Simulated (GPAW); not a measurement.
## A GW chain in GPAW: HgBr2 (2H monolayer)

Aim: the G0W0 gap of HgBr2 (2H monolayer) on PBE, step by step.

Method: PBE and many-body steps on it, plane waves, in GPAW 26.7.0.

Most raw output is cut from this account.

### Step 1. The starting structure

The cell holds 3 atoms: 1 Hg and 2 Br. Cell: a = 3.307 Å, b = 3.307 Å, c = 14.200 Å, α = 90.0°, β = 90.0°, γ = 120.0°. Vacuum lies along c.

The start is a generated structure, not a measured one. Spin-orbit coupling is left out unless a step names it.

### Step 2. Relaxation

This step: GPAW 26.7.0; DFT, PBE, plane waves, PAW.

Gaps follow bond lengths, so the structure is brought to rest first.

The input, run.py:

```python
import json
import numpy as np
from gpaw.mpi import world
from ase import Atoms
from ase.constraints import FixSymmetry
from ase.filters import FrechetCellFilter
from ase.optimize import BFGS
from gpaw import GPAW, PW, FermiDirac

atoms = Atoms(['Hg', 'Br', 'Br'],
    cell=[[3.3070190400, 0.0000000000, 0.0000000000],
      [-1.6535095200, 2.8639624994, 0.0000000000],
      [0.0000000000, 0.0000000000, 14.2000000000]],
    scaled_positions=[[0.3333333333, 0.6666666667, 0.5000000000],
      [0.6666666667, 0.3333333333, 0.6136936789],
      [0.6666666667, 0.3333333333, 0.3863063211]],
    pbc=(True, True, False))
atoms.set_constraint(FixSymmetry(atoms))
atoms.calc = GPAW(mode=PW(550),
    xc='PBE',
    kpts={'size': (9, 9, 1), 'gamma': True},
    occupations=FermiDirac(0.02),
    convergence={'density': 1e-5},
    txt='relax.txt')
steps = []
opt = BFGS(FrechetCellFilter(atoms, mask=[1, 1, 0, 0, 0, 1]), logfile='bfgs.log')
opt.attach(lambda: steps.append([atoms.get_potential_energy(), atoms.cell[:], atoms.positions.copy(), atoms.get_forces()]))
converged = opt.run(fmax=0.03, steps=50)
res = {'converged': bool(converged), 'steps': steps, 'cell': atoms.cell[:], 'frac': atoms.get_scaled_positions()}

if world.rank == 0:
    with open('result.json', 'w') as f:
        json.dump(res, f, default=lambda x: x.tolist())
```

On the command line:

```sh
$ mpirun -n 4 gpaw python run.py
```

Wall time 1.7 min (4 MPI ranks of Arm Neoverse V1, shared host); peak memory 1.2 GiB; 6.7 min of CPU time.

Relaxation path:

| step | energy less that of the first step (eV) | largest force (eV/Å) |
| --- | --- | --- |
| 1 | 0.0000 | 5.4682 |
| 2 | -1.6424 | 3.1186 |
| 3 | -3.0488 | 0.6650 |
| 4 | -3.3349 | 0.1090 |
| 5 | -3.4047 | 0.4291 |
| 6 | -3.4238 | 0.5180 |
| 7 | -3.4455 | 0.5439 |
| 8 | -3.4780 | 0.4659 |
| 9 | -3.5063 | 0.2465 |
| 10 | -3.5169 | 0.0441 |
| 11 | -3.5185 | 0.0059 |

The atoms that moved most (Å):

| atom | dx | dy | dz | length |
| --- | --- | --- | --- | --- |
| Br2 | 0.000 | 0.000 | 0.154 | 0.154 |
| Br3 | 0.000 | 0.000 | -0.154 | 0.154 |

Final coordinates:

```xyz
3
Lattice="3.9786 0.0000 0.0000 -1.9893 3.4455 0.0000 0.0000 0.0000 14.2000" Properties=species:S:1:pos:R:3
Hg    0.0000    2.2970    7.1000
Br    1.9893    1.1485    8.8689
Br    1.9893    1.1485    5.3311
```

### Step 3. Ground state

The ground-state density comes first.

The input, run.py:

```python
import json
import numpy as np
from gpaw.mpi import world
from ase import Atoms
from gpaw import GPAW, PW, FermiDirac

atoms = Atoms(['Hg', 'Br', 'Br'],
    cell=[[3.9785518695, 0.0000000000, 0.0000000000],
      [-1.9892759348, 3.4455269893, 0.0000000000],
      [0.0000000000, 0.0000000000, 14.2000000000]],
    scaled_positions=[[0.3333333333, 0.6666666667, 0.5000000000],
      [0.6666666667, 0.3333333333, 0.6245691409],
      [0.6666666667, 0.3333333333, 0.3754308591]],
    pbc=(True, True, False))
calc = GPAW(mode=PW(450),
    xc='PBE',
    kpts={'size': (9, 9, 1), 'gamma': True},
    occupations=FermiDirac(0.001),
    nbands=-7,
    convergence={'density': 1e-6, 'bands': -3},
    maxiter=100,
    txt='gs.txt')
atoms.calc = calc
res = {'energy': atoms.get_potential_energy()}
kpts = calc.get_ibz_k_points()
res['kpts'] = kpts
res['eigenvalues'] = [calc.get_eigenvalues(kpt=k) for k in range(len(kpts))]
res['n_electrons'] = calc.get_number_of_electrons()
calc.write('gs.gpw')

if world.rank == 0:
    with open('result.json', 'w') as f:
        json.dump(res, f, default=lambda x: x.tolist())
```

On the command line:

```sh
$ mpirun -n 4 gpaw python run.py
```

Wall time 8.9 s (4 MPI ranks); peak memory 0.77 GiB.

This step gave:

```
total energy               : -5.231 eV
gap                        : 1.781 eV
k of the valence top       : 0, 0, 0
k of the conduction bottom : 0, 0, 0
least direct gap           : 1.781 eV
```

The gap is direct, at Γ.

### Step 4. Empty states on the mesh, 6×6×1 mesh, 326 bands

The sums over transitions need many empty states on a uniform mesh; this step solves for them.

The input, run.py:

```python
import json
import numpy as np
from gpaw.mpi import world
from gpaw import GPAW

calc = GPAW('gs.gpw').fixed_density(kpts={'size': (6, 6, 1), 'gamma': True},
    parallel={'domain': 1, 'band': 1},
    txt='nscf.txt')
calc.diagonalize_full_hamiltonian(nbands=326)
calc.write('full.gpw', mode='all')
res = {}
kpts = calc.get_ibz_k_points()
res['kpts'] = kpts
res['eigenvalues'] = [calc.get_eigenvalues(kpt=k) for k in range(len(kpts))]
res['n_electrons'] = calc.get_number_of_electrons()

if world.rank == 0:
    with open('result.json', 'w') as f:
        json.dump(res, f, default=lambda x: x.tolist())
```

On the command line:

```sh
$ mpirun -n 4 gpaw python run.py
```

Wall time 2.4 min (4 MPI ranks); peak memory 5.8 GiB; 9.4 min of CPU time.

Numbers from this step:

| Quantity | Value |
| --- | --- |
| gap | 1.781 eV |
| k of the valence top | 0, 0, 0 |
| k of the conduction bottom | 0, 0, 0 |
| least direct gap | 1.781 eV |
| k points computed | 7 |
| lowest point of the top converged band, above the valence top | 79.7397 eV |

On this mesh the gap is 1.781 eV.

### Step 5. Screening and self-energy, 6×6×1 mesh, 146 bands, screening to 48 eV

G0W0 replaces the xc potential by the self-energy, built once from these orbitals. Only a window of levels is corrected, while the sums run over the empty bands that the input names.

This step: G0W0 on PBE, plane waves, PAW.

The input, run.py:

```python
import json
import numpy as np
from gpaw.mpi import world
from gpaw.response.g0w0 import G0W0

gw = G0W0('full.gpw',
    filename='gw',
    kpts=[0],
    bands=(14, 18),
    ecut=48,
    nbands=146,
    truncation='2D',
    integrate_gamma='sphere',
    q0_correction=True,
    frequencies={'type': 'nonlinear', 'domega0': 0.15, 'omega2': 15.0},
    eta=0.1,
    nblocksmax=True)
gw.calculate()
res = {mode: {k: v for k, v in r.items() if k != 'sigma_eskwn'}
       for mode, r in gw.all_results.items()}

if world.rank == 0:
    with open('result.json', 'w') as f:
        json.dump(res, f, default=lambda x: x.tolist())
```

On the command line:

```sh
$ mpirun -n 4 gpaw python run.py
```

It took 51 s on 4 MPI ranks; peak memory 1.6 GiB; 3.4 min of CPU time.

This step gave:

* G0W0 gap on the points computed: 3.444 eV
* least direct G0W0 gap on the computed points: 3.444 eV
* Z at the valence top: 0.7363
* Z at the conduction bottom: 0.7778
* starting gap on the mesh: 1.781 eV
* k of the valence top: 0, 0, 0
* k of the conduction bottom: 0, 0, 0

The gap on the mesh goes from 1.78 eV to 3.44 eV, a correction of +1.66 eV.

Limits: finite bands, cutoff and mesh; no spin-orbit coupling. v1 is the top filled band, c1 the lowest empty one. Levels before and after the correction, in eV, zero at the valence-band top of each column:

|  | conduction bottom | valence top |
| --- | --- | --- |
| Kohn-Sham | 1.78 | 0.00 |
| G0W0 | 3.44 | 0.00 |

|  | level | energy (eV) |
| --- | --- | --- |
| Kohn-Sham | Γ v2-v1 | 0.000 |
| Kohn-Sham | Γ c1 | 1.781 |
| Kohn-Sham | Γ c2 | 5.603 |
| G0W0 | Γ v2-v1 | 0.000 |
| G0W0 | Γ c1 | 3.444 |
| G0W0 | Γ c2 | 7.022 |

### Step 6. Where the time went

Times are wall times on 4 MPI ranks of Arm Neoverse V1, shared host, good to a factor of about two.

| step | time | share | memory (GiB) |
| --- | --- | --- | --- |
| relaxation | 1.7 min | 33 % | 1.2 |
| ground state | 8.9 s | 3 % | 0.77 |
| empty states on the mesh | 2.4 min | 47 % | 5.8 |
| screening and self-energy | 51 s | 17 % | 1.6 |

### Step 7. What came out

| Property | Result |
| --- | --- |
| PBE gap | 1.78 eV, direct |
| G0W0 gap on the mesh | 3.44 eV |
| GW settings | 6×6×1 mesh, 146 bands, screening to 48 eV, full frequency, Hilbert transform |
| known limits | not at the basis limit; no spin-orbit coupling |

**Reading.** G0W0 moves the gap on the mesh from 1.78 eV to 3.44 eV (+1.66 eV), with Z of 0.74 and 0.78 at the edges. Only 1 of the mesh's irreducible points was corrected, so a valley elsewhere could overtake. Bands and cutoff are finite, so the gap is not at the basis limit. The miss can reach some tenths of an eV and take either sign; the mesh is an error of its own. These stock PAW sets were not made for GW; the filled d or f shell of Br lies in the frozen core, which bears on start and correction. In the G0W0 run levels were corrected at 1 k point alone, so a gap called «on the mesh» is the least over those, and an edge elsewhere would be missed. The many-body steps are scalar-relativistic: spin-orbit coupling is not in them.

[Paths, hosts, dates, memory and timing lines, banners, echoed tables and standing remarks are left out of the program output.]

[Logs are printed without paths, hosts, clocks, repeated set-up lines and the standing remarks that a program may print on its own settings, such as how far it seeks lower states.]

[Runs of the session that timed out or met a known fault of the program may be left out.]

[Hosts, paths, dates, database ids (printed as entryN), source tags and the programs' standing remarks are cut or masked in the printed files.]
